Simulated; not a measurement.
# 1T-PtSeTe bilayer (AA) in a perpendicular field

Aim: how the 1T-PtSeTe bilayer (AA) screens a field along its normal, and what the field does to its bands. A positive field points along +c.

Method: plane-wave DFT, PBE-D3(BJ), built-in PAW, in the first sound run; inputs show where later runs differ.

Report form: the programs' logs are mostly left out.

### 1. Set-up

The cell holds 6 atoms: 2 Te, 2 Pt and 2 Se. Its edges and angles: a = 3.885 Å, b = 3.885 Å, c = 46.765 Å, α = 90.0°, β = 90.0°, γ = 120.0°. Regions: layer 1: 1T-PtSeTe, 3 atoms (1 Te, 1 Pt and 1 Se); layer 2: 1T-PtSeTe, 3 atoms (1 Te, 1 Pt and 1 Se). Vacuum lies along c.

### 2. Relaxation

The starting cell is a guess, so the in-plane lattice and the atoms are relaxed first, with the slab cut off from its images along the normal.

File input.yaml:

```yaml
crystal:
  lattice:
    - [3.885, 0.0, 0.0]
    - [-1.9425, 3.3645086937, 0.0]
    - [0.0, 0.0, 46.7646509633]
  atoms:
    - { symbol: Te, position: [0.6666666667, 0.3333333333, 0.4159124381] }
    - { symbol: Pt, position: [0.0, 0.0, 0.4450311674] }
    - { symbol: Se, position: [0.3333333333, 0.6666666667, 0.4657861233] }
    - { symbol: Te, position: [0.6666666667, 0.3333333333, 0.5342138767] }
    - { symbol: Pt, position: [0.0, 0.0, 0.5633326059] }
    - { symbol: Se, position: [0.3333333333, 0.6666666667, 0.5840875619] }
  periodic: [true, true, false]
kpoints:
  mp_grid: { grid: [12, 12, 1] }
hamiltonian:
  xc: pbe
  dispersion: d3bj
scf:
  occupations: { method: fermi_dirac, width: 0.05 }
  convergence: { dr2_threshold: 1.0e-09 }
relax:
  f_tol: 0.004
  max_steps: 90
  cell: {}
output:
  write_potential: true
  write_density: true
  volumetric_format: npy
```

The run is started by

```bash
$ dft run input.yaml --threads 4 --pin off --max-ram 6144MiB --backend cpu --events-out ev --progress --plain --runs-dir out
```

Run time: 2.1 min. Hardware: 4 threads of Intel Xeon Platinum 8375C at 2.90GHz (Ice Lake), shared host; peak memory 1.4 GiB; 8.3 min of CPU time.

The steps of the relaxation:

| step | energy less that of the first step (eV) | largest force component (eV/Å) | volume (Å³) |
| --- | --- | --- | --- |
| 1 | 0.0000 | 3.1335 | 611.27 |
| 2 | -0.9843 | 0.5496 | 617.66 |
| 3 | -1.1057 | 0.2391 | 605.13 |
| 4 | -1.1035 | 0.3832 | 604.95 |
| 5 | -1.1235 | 0.3874 | 606.54 |
| 6 | -1.1322 | 0.0925 | 607.99 |
| 7 | -1.1327 | 0.0083 | 608.83 |
| 8 | -1.1327 | 0.0006 | 609.07 |
| 9* | -1.1325 | 0.0006 | 609.07 |

Relaxation steps marked * repeat the geometry before them on a plane-wave basis chosen anew for their cell, so energy and pressure can jump there. Relaxation step 4 was tried and not accepted.

Forces are held to the 6 operations that the run works with; a distortion that breaks them can't arise in this run.

| cell as run | before | after | change |
| --- | --- | --- | --- |
| a (Å) | 3.885 | 3.878 | -0.2 % |
| b (Å) | 3.885 | 3.878 | -0.2 % |

The atoms that moved most (Å, along periodic axes as changes of fractional coordinates times the final cell, across vacuum about the mean position):

| atom | dx | dy | dz | length |
| --- | --- | --- | --- | --- |
| Se3 | 0.000 | 0.000 | 0.484 | 0.484 |
| Te4 | 0.000 | 0.000 | -0.387 | 0.387 |
| Pt5 | 0.000 | 0.000 | -0.366 | 0.366 |
| Pt2 | 0.000 | 0.000 | 0.198 | 0.198 |
| Te1 | 0.000 | 0.000 | 0.111 | 0.111 |
| Se6 | 0.000 | 0.000 | -0.041 | 0.041 |

The relaxed structure:

```xyz
6
Lattice="3.8780 0.0000 0.0000 -1.9390 3.3585 0.0000 0.0000 0.0000 46.7647" Properties=species:S:1:pos:R:3
Te    1.9390    1.1195   19.5614
Pt    0.0000    0.0000   21.0094
Se    0.0000    2.2390   22.2668
Te    1.9390    1.1195   24.5954
Pt    0.0000    0.0000   25.9785
Se    0.0000    2.2390   27.2736
```

This step gave:

```
energy at zero smearing : -49948.6966 eV
```

The lattice constant a goes from 3.885 to 3.878 Å.

### 3. Atoms held, field 0, start network

A sawtooth potential applies the field, turning back in the middle of the vacuum. With the dipole correction the typed value is the field outside the slab. The induced dipole is small, so the SCF threshold is tight.

The cell differs from the one that the last finished run ended in (c 46.765 → 25.712 Å).

File input.yaml:

```yaml
crystal:
  lattice:
    - [3.8780246377, 0.0, 0.0]
    - [-1.9390123188, 3.3584678527, 0.0]
    - [0.0, 0.0, 25.712160984]
  atoms:
    - { symbol: Te, position: [0.6666666667, 0.3333333333, 0.3500289223] }
    - { symbol: Pt, position: [0.0, 0.0, 0.406342974] }
    - { symbol: Se, position: [0.3333333333, 0.6666666667, 0.4552446122] }
    - { symbol: Te, position: [0.6666666667, 0.3333333333, 0.5458115296] }
    - { symbol: Pt, position: [0.0, 0.0, 0.5996009571] }
    - { symbol: Se, position: [0.3333333333, 0.6666666667, 0.6499710777] }
kpoints:
  mp_grid: { grid: [12, 12, 1] }
  band_path:
    path: [[0, 0, 0], [0.5, 0, 0], [0.33333333, 0.33333333, 0], [0, 0, 0]]
    npoints: 16
hamiltonian:
  xc: pbe
  dispersion: d3bj
scf:
  occupations: { method: fermi_dirac, width: 0.05 }
  convergence: { dr2_threshold: 1.0e-10 }
efield:
  axis: 3
  dipole_correction: true
  ramp_position: 0.97
  ramp_width: 0.06
  amplitude: 0
output:
  dos: { projected: true, e_range: [-6, 5] }
  bader: true
  write_potential: true
  write_density: true
  volumetric_format: npy
  elf: true
```

Wall time 28 s (4 threads); peak memory 1.2 GiB; 1.8 min of CPU time.

This step gave:

| Item | Value |
| --- | --- |
| energy at zero smearing | -49948.6992 eV |
| work function, upper face | 5.066 eV |
| work function, lower face | 4.099 eV |
| dipole along the normal | -0.06960 e·Å |
| step between the vacuum levels | 0.9669 eV |

Running mean over a fixed 2.7 Å (it still follows the layers) of the planar mean; the ramp of the sawtooth is left out. The electron's electrostatic potential energy less the Fermi level by z:

| z (Å) | electron's electrostatic potential energy less the Fermi level (eV) |
| --- | --- |
| 3 | 4.10 |
| 4 | 4.10 |
| 5 | 4.09 |
| 6 | 4.01 |
| 7 | 2.90 |
| 8 | 0.877 |
| 9 | -3.60 |
| 10 | -7.07 |
| 11 | -7.49 |
| 12 | -3.68 |
| 13 | -1.37 |
| 14 | -3.88 |
| 15 | -6.95 |
| 16 | -7.12 |
| 17 | -1.97 |
| 18 | 2.42 |
| 19 | 4.74 |
| 20 | 5.05 |
| 21 | 5.06 |
| 22 | 5.07 |

The density of states has structure finer than the step of the table below, so its rows give means over 0.2 eV, whole bins alone (the curve runs from -6 to 1.99 eV). Peaks (eV: height): -5.94: 14.1, -5.42: 23.8, -5.26: 12.0, -4.18: 13.7, -4.10: 15.6, -3.38: 19.1, -3.13: 13.7.

Density of states against energy, zero at the Fermi level; means over each step:

energy (eV), density of states (states/eV a cell) and a bar:
```
     -5.8        5.5 ###############
     -5.6        6.7 ##################
     -5.4       10.6 ##############################
     -5.2        7.4 #####################
     -5.0        5.8 ################
     -4.8        4.0 ##########
     -4.6        6.3 #################
     -4.4        5.3 ##############
     -4.2        9.8 ############################
     -4.0        9.0 #########################
     -3.8        5.3 ##############
     -3.6        2.9 #######
     -3.4        8.2 #######################
     -3.2        8.8 #########################
     -3.0        5.4 ###############
     -2.8        5.6 ###############
     -2.6        4.7 ############
     -2.4        6.0 ################
     -2.2        4.3 ###########
     -2.0        4.9 #############
     -1.8        6.0 ################
     -1.6        5.4 ##############
     -1.4        4.7 #############
     -1.2        3.7 #########
     -1.0        2.7 ######
     -0.8        3.3 ########
     -0.6        2.1 #####
     -0.4        0.8 #
     -0.2        0.5 
      0.0        1.2 ##
      0.2        3.3 ########
      0.4        3.3 ########
      0.6        1.8 ####
      0.8        5.9 ################
      1.0        3.6 #########
      1.2        1.7 ####
      1.4        6.2 #################
      1.6        3.5 #########
      1.8        6.4 #################
```

Projected DOS per atom over height of the atomic layer and energy from the Fermi level. Layers: Te Pt Se Te Pt Se from below.

Values in states/eV, 22 rows by 6 columns, each cell a mean:
```
0.56 0.40 0.75 1.49 0.77 0.93
0.66 0.45 0.68 1.46 0.89 0.99
0.71 0.39 0.36 0.38 0.27 0.32
1.09 0.80 0.72 0.45 0.47 0.55
0.91 0.72 0.56 0.27 0.34 0.47
0.36 0.24 0.22 0.13 0.10 0.19
0.18 0.06 0.09 0.14 0.05 0.22
0.37 0.10 0.25 0.64 0.26 1.15
0.44 0.18 0.46 0.59 0.38 0.92
0.89 0.48 0.98 0.76 0.63 1.07
1.05 0.77 0.99 0.85 0.97 1.19
0.78 0.85 0.71 0.58 0.73 0.71
0.91 1.23 0.80 0.59 1.04 0.62
0.70 1.25 0.55 0.56 1.90 0.51
0.58 3.95 0.52 0.33 3.58 0.26
0.18 1.45 0.22 0.24 1.58 0.22
0.37 2.85 0.60 0.78 3.54 1.00
0.69 2.28 0.58 0.43 1.77 0.65
0.71 1.47 0.39 0.27 1.09 0.66
0.85 1.44 0.53 0.85 2.42 0.94
0.76 2.01 0.80 0.87 2.93 1.07
1.05 2.67 1.29 0.62 0.72 0.37
```
Columns: height of the atomic layer (Å) from 9 to 16.7 (not evenly spaced); rows upwards: energy from the Fermi level (eV) from -5.96 to 1.96.

Electronic bands along the path, in eV, zero at the Fermi level:

| point | band 47 | band 48 | band 49 | band 50 | band 51 | band 52 | band 53 | band 54 |
| --- | --- | --- | --- | --- | --- | --- | --- | --- |
| Γ | -1.17 | -0.61 | -0.61 | 0.04 | 1.55 | 1.55 | 2.24 | 2.24 |
| halfway | -1.66 | -1.34 | -1.08 | -0.58 | 0.13 | 1.04 | 1.42 | 1.97 |
| M | -3.04 | -2.58 | -2.42 | -1.47 | 0.80 | 1.06 | 1.64 | 2.14 |
| halfway | -2.67 | -2.41 | -1.81 | -1.51 | 0.42 | 0.73 | 1.30 | 1.92 |
| K | -2.42 | -2.34 | -1.88 | -1.70 | -0.20 | 0.65 | 1.36 | 1.92 |
| halfway | -1.64 | -1.52 | -1.23 | -0.65 | 0.44 | 0.69 | 1.01 | 1.88 |
| Γ | -1.17 | -0.61 | -0.61 | 0.04 | 1.55 | 1.55 | 2.24 | 2.24 |

ELF in the ca plane at fractional y = 0.000, with atoms of Pt within 0.2 Å of it. It is the smooth field of the valence electrons, not physical close to the nuclei.

Ten even steps from '0' (0.00) to '9' (0.70), each cell a mean:
```
00000000000000000001346999853100023479997431
00000000000000000123444687433100134446864332
00000000000000012456665444455311356654434554
00000000000000136898776433577633577764346788
00000000000000247998766323588743676653236899
00000000000000247998776423578643677653246889
00000000000000124677776433466522467754335676
00000000000000001234554465444211245545643443
00000000000000000012345798643100023468985421
00000000000000000001347999853100023589998531
```
Columns run along c (16.0 Å, from fractional 0.07 to 0.69 of the cell), rows up along a (3.9 Å). Atoms in or near the plane, at fractional coordinates: Pt at (0.41, 0.00), Pt at (0.60, 0.00).

Valence density in the ca plane at fractional y = 0.000, with atoms of Pt within 0.2 Å of it. It is the smooth field of the valence electrons, not physical close to the nuclei.

Ten steps, logarithmic in the rise over the least value, from '0' (0 e/Å³) to '9' (11 e/Å³), each cell a mean:
```
00000000000000000001136899742100012479986310
00000000000000000001124677531100012356764210
00000000000000000011223343322111112233433211
00000000000000000112222222222211122222222221
00000000000000000122332212222221223222122222
00000000000000000112222222222211223222222222
00000000000000000012222232222111122223322221
00000000000000000011223555421100112245553211
00000000000000000001135788632100012368885310
00000000000000000000136999842100012479997310
```
Columns run along c (16.0 Å, from fractional 0.07 to 0.69 of the cell), rows up along a (3.9 Å). Atoms in or near the plane, at fractional coordinates: Pt at (0.41, 0.00), Pt at (0.60, 0.00).

Electrostatic potential energy in the ca plane at fractional y = 0.000, with atoms of Pt within 0.2 Å of it. With pseudopotentials it is smooth inside the atoms' cores, unlike the true potential.

Ten even steps from '0' (-63 eV) to '9' (7 eV), each cell a mean:
```
99999999999999999999985000279999999830004899
99999999999999999999997423689999999863247999
99999999999999999999999888899999999988889999
99999999999999999998889999999999988899999999
99999999999999999998888999988999988889999889
99999999999999999998889999999999988899999999
99999999999999999999999999999999998999999999
99999999999999999999998756899999999986568999
99999999999999999999996100489999999851015899
99999999999999999999984000179999999720003899
```
Columns run along c (16.0 Å, from fractional 0.07 to 0.69 of the cell; values clipped at the 3rd and 97th percentile), rows up along a (3.9 Å). Atoms in or near the plane, at fractional coordinates: Pt at (0.41, 0.00), Pt at (0.60, 0.00).

The work function of the upper face is 5.07 eV.

### 4. Single point, field 0.05 V/Å

input.yaml: that of step 3 with these lines changed.

```diff
@@ -28,6 +28,4 @@
   ramp_width: 0.06
-  amplitude: 0
+  amplitude: 0.05
 output:
-  dos: { projected: true, e_range: [-6, 5] }
-  bader: true
   write_potential: true
@@ -35,2 +33 @@
   volumetric_format: npy
-  elf: true
```

Elapsed: 19 s, on 4 threads; peak memory 1.1 GiB.

The dipole is -0.0331 e·Å, 0.0365 e·Å from its value without field.

### 5. Single point, field -0.05 V/Å

input.yaml: that of step 4 with these lines changed.

```diff
@@ -28,3 +28,3 @@
   ramp_width: 0.06
-  amplitude: 0.05
+  amplitude: -0.05
 output:
```

Wall time 18 s (4 threads); peak memory 1.1 GiB; 70 s of CPU time.

The dipole is -0.106 e·Å, -0.0365 e·Å from its value without field.

### 6. Atoms held, field 0.1 V/Å

input.yaml: that of step 5 with these lines changed.

```diff
@@ -26,5 +26,5 @@
   dipole_correction: true
-  ramp_position: 0.97
-  ramp_width: 0.06
-  amplitude: -0.05
+  ramp_position: 0.9572
+  ramp_width: 0.0786
+  amplitude: 0.1
 output:
```

Run time: 21 s. Hardware: 4 threads; peak memory 1.1 GiB; 80 s of CPU time.

The dipole is 0.00337 e·Å, 0.0730 e·Å from its value without field.

### 7. Atoms held, field 0.2 V/Å

input.yaml: that of step 6 with these lines changed.

```diff
@@ -28,3 +28,3 @@
   ramp_width: 0.0786
-  amplitude: 0.1
+  amplitude: 0.2
 output:
```

The job ended after 22 s (4 threads; peak memory 1.1 GiB).

The dipole is 0.0764 e·Å, 0.146 e·Å from its value without field.

### 8. Atoms held, field 0.3 V/Å

input.yaml: that of step 7 with these lines changed.

```diff
@@ -26,6 +26,8 @@
   dipole_correction: true
-  ramp_position: 0.9572
-  ramp_width: 0.0786
-  amplitude: 0.2
+  ramp_position: 0.9544
+  ramp_width: 0.0841
+  amplitude: 0.3
 output:
+  dos: { projected: true, e_range: [-6, 5] }
+  bader: true
   write_potential: true
@@ -33 +35,2 @@
   volumetric_format: npy
+  elf: true
```

Run time: 34 s. Hardware: 4 threads; peak memory 1.2 GiB.

The dipole is 0.150 e·Å, 0.219 e·Å from its value without field.

### 9. Response, atoms held

This step: plane-wave DFT, PBE-D3(BJ), built-in PAW; response to a field along the normal, atoms held.

The dipoles give the slope, and the difference of two potentials shows where the field is screened.

This step gave:

```yaml
equivalent_conductor_thickness_p_eps_0ae: 10.14 Å
distance_between_the_outer_atoms: 7.712 Å
```

Dipole of the cell against applied field:

| applied field (V/Å) | dipole of the cell (e·Å) |
| --- | --- |
| -0.050 | -0.106 |
| 0.000 | -0.0696 |
| 0.050 | -0.0331 |
| 0.100 | 0.00337 |
| 0.200 | 0.0764 |
| 0.300 | 0.150 |

Local field over the applied field, running mean. From the potentials at -0.05 and 0.05 V/Å; running mean over 2.5 Å. Local field over applied field against z:

z (Å), local field over applied field and a bar:
```
      4.5      0.996 ##############################
      5.0      0.989 ##############################
      5.5      0.971 #############################
      6.0      0.931 ############################
      6.5      0.848 #########################
      7.0      0.713 #####################
      7.5      0.546 ################
      8.0      0.370 ###########
      8.5      0.211 ######
      9.0      0.092 ###
      9.5      0.032 #
     10.0      0.007 
     10.5      0.001 
     11.0      0.007 
     11.5      0.017 
     12.0      0.025 #
     12.5      0.035 #
     13.0      0.039 #
     13.5      0.033 #
     14.0      0.025 #
     14.5      0.015 
     15.0      0.006 
     15.5      0.011 
     16.0      0.038 #
     16.5      0.104 ###
     17.0      0.224 #######
     17.5      0.388 ############
     18.0      0.563 #################
     18.5      0.730 ######################
     19.0      0.863 ##########################
     19.5      0.940 ############################
     20.0      0.977 #############################
     20.5      0.991 ##############################
     21.0      0.997 ##############################
     21.5      0.999 ##############################
```

Electrons, planar mean, per unit field. Table of induced electron density by z:

| z (Å) | induced electron density (e/Å³ per V/Å) |
| --- | --- |
| 4.5 | 2.0e-5 |
| 5.0 | 5.4e-5 |
| 5.5 | 1.4e-4 |
| 6.0 | 3.5e-4 |
| 6.5 | 8.2e-4 |
| 7.0 | 0.00175 |
| 7.5 | 0.00298 |
| 8.0 | 0.00292 |
| 8.5 | 0.00120 |
| 9.0 | 7.9e-4 |
| 9.5 | 1.9e-4 |
| 10.0 | -1.6e-4 |
| 10.5 | -1.5e-4 |
| 11.0 | 1.9e-4 |
| 11.5 | -2.2e-4 |
| 12.0 | -2.7e-4 |
| 12.5 | -6.9e-5 |
| 13.0 | -5.9e-5 |
| 13.5 | 8.2e-5 |
| 14.0 | 4.2e-4 |
| 14.5 | 1.0e-4 |
| 15.0 | -5.0e-5 |
| 15.5 | -1.5e-5 |
| 16.0 | -1.4e-4 |
| 16.5 | -7.1e-4 |
| 17.0 | -0.00131 |
| 17.5 | -0.00295 |
| 18.0 | -0.00303 |
| 18.5 | -0.00167 |
| 19.0 | -7.3e-4 |
| 19.5 | -3.0e-4 |
| 20.0 | -1.1e-4 |
| 20.5 | -4.1e-5 |
| 21.0 | -1.4e-5 |
| 21.5 | -4.8e-6 |

By hand: between -0.05 and 0.05 V/Å the dipole changes by 0.07295 e·Å, a slope of 0.7295 e·Å²/V. A perfect conductor of thickness t has p = ε₀AEt, so t = 180.95 × 0.7295 / 13.024 = 10.14 Å (e/ε₀ = 180.95 V·Å, A in Å²).

The induced dipole is that of a conductor 10.14 Å thick.

### 10. Field on, atoms free, field 0.1 V/Å

This step: plane-wave DFT, PBE-D3(BJ), built-in PAW.

Now the atoms may follow the field. A weak field makes forces of meV/Å to tens of meV/Å, so the force tolerance is set well below the usual one.

input.yaml, the sections that differ from step 8:

```yaml
kpoints:
  mp_grid: { grid: [12, 12, 1] }
efield:
  axis: 3
  dipole_correction: true
  ramp_position: 0.9572
  ramp_width: 0.0786
  amplitude: 0.1
relax:
  f_tol: 0.001
  max_steps: 60
output:
  write_potential: true
  write_density: true
  volumetric_format: npy
# crystal, hamiltonian, scf: as in step 8
```

Elapsed: 24 s, on 4 threads; peak memory 0.92 GiB.

Hardly anything moved in the relaxation; the energy changed by under 0.2 meV an atom.

This step gave:

- energy at zero smearing: -49948.6960 eV
- dipole along the normal: 0.003395 e·Å

The relaxation took 3 steps and lowered the energy by 1.2e-6 eV; the largest force on the free atoms ends at 4.3e-4 eV/Å.

The dipole is 0.00340 e·Å, 0.0730 e·Å from its value without field.

### 11. Field on, atoms free, field -0.1 V/Å

The opposite sign, again from the field-free geometry; the difference of the two cancels what relaxes without a field.

input.yaml: that of step 10 with these lines changed.

```diff
@@ -25,3 +25,3 @@
   ramp_width: 0.0786
-  amplitude: 0.1
+  amplitude: -0.1
 relax:
```

It took 23 s on 4 threads; peak memory 0.91 GiB; 87 s of CPU time.

Hardly anything moved in the relaxation; the energy changed by under 0.2 meV an atom.

This step gave:

- energy at zero smearing: -49948.7098 eV
- dipole along the normal: -0.1426 e·Å

The relaxation took 3 steps and lowered the energy by 1.7e-6 eV; the largest force on the free atoms ends at 4.6e-4 eV/Å.

The dipole is -0.143 e·Å, -0.0730 e·Å from its value without field.

(Part 1 of 2 ends here.)

[Logs are printed without paths, hosts, clocks, repeated set-up lines and the standing remarks that a program may print on its own settings, such as how far it seeks lower states.]

[Hosts, paths, dates, database ids (printed as entryN), source tags and the programs' standing remarks are cut or masked in the printed files.]

[Maps of the electrostatic potential energy from the program leave out the sawtooth potential of an applied field or a dipole correction, so their vacuum need not be flat; planar profiles and work functions include it.]

[The density of states shown here was stored with 400 of the rows of the run's finer table, so its peaks can read low, often by over a quarter, or be missed, and its means over a window can be off by a tenth or more.]
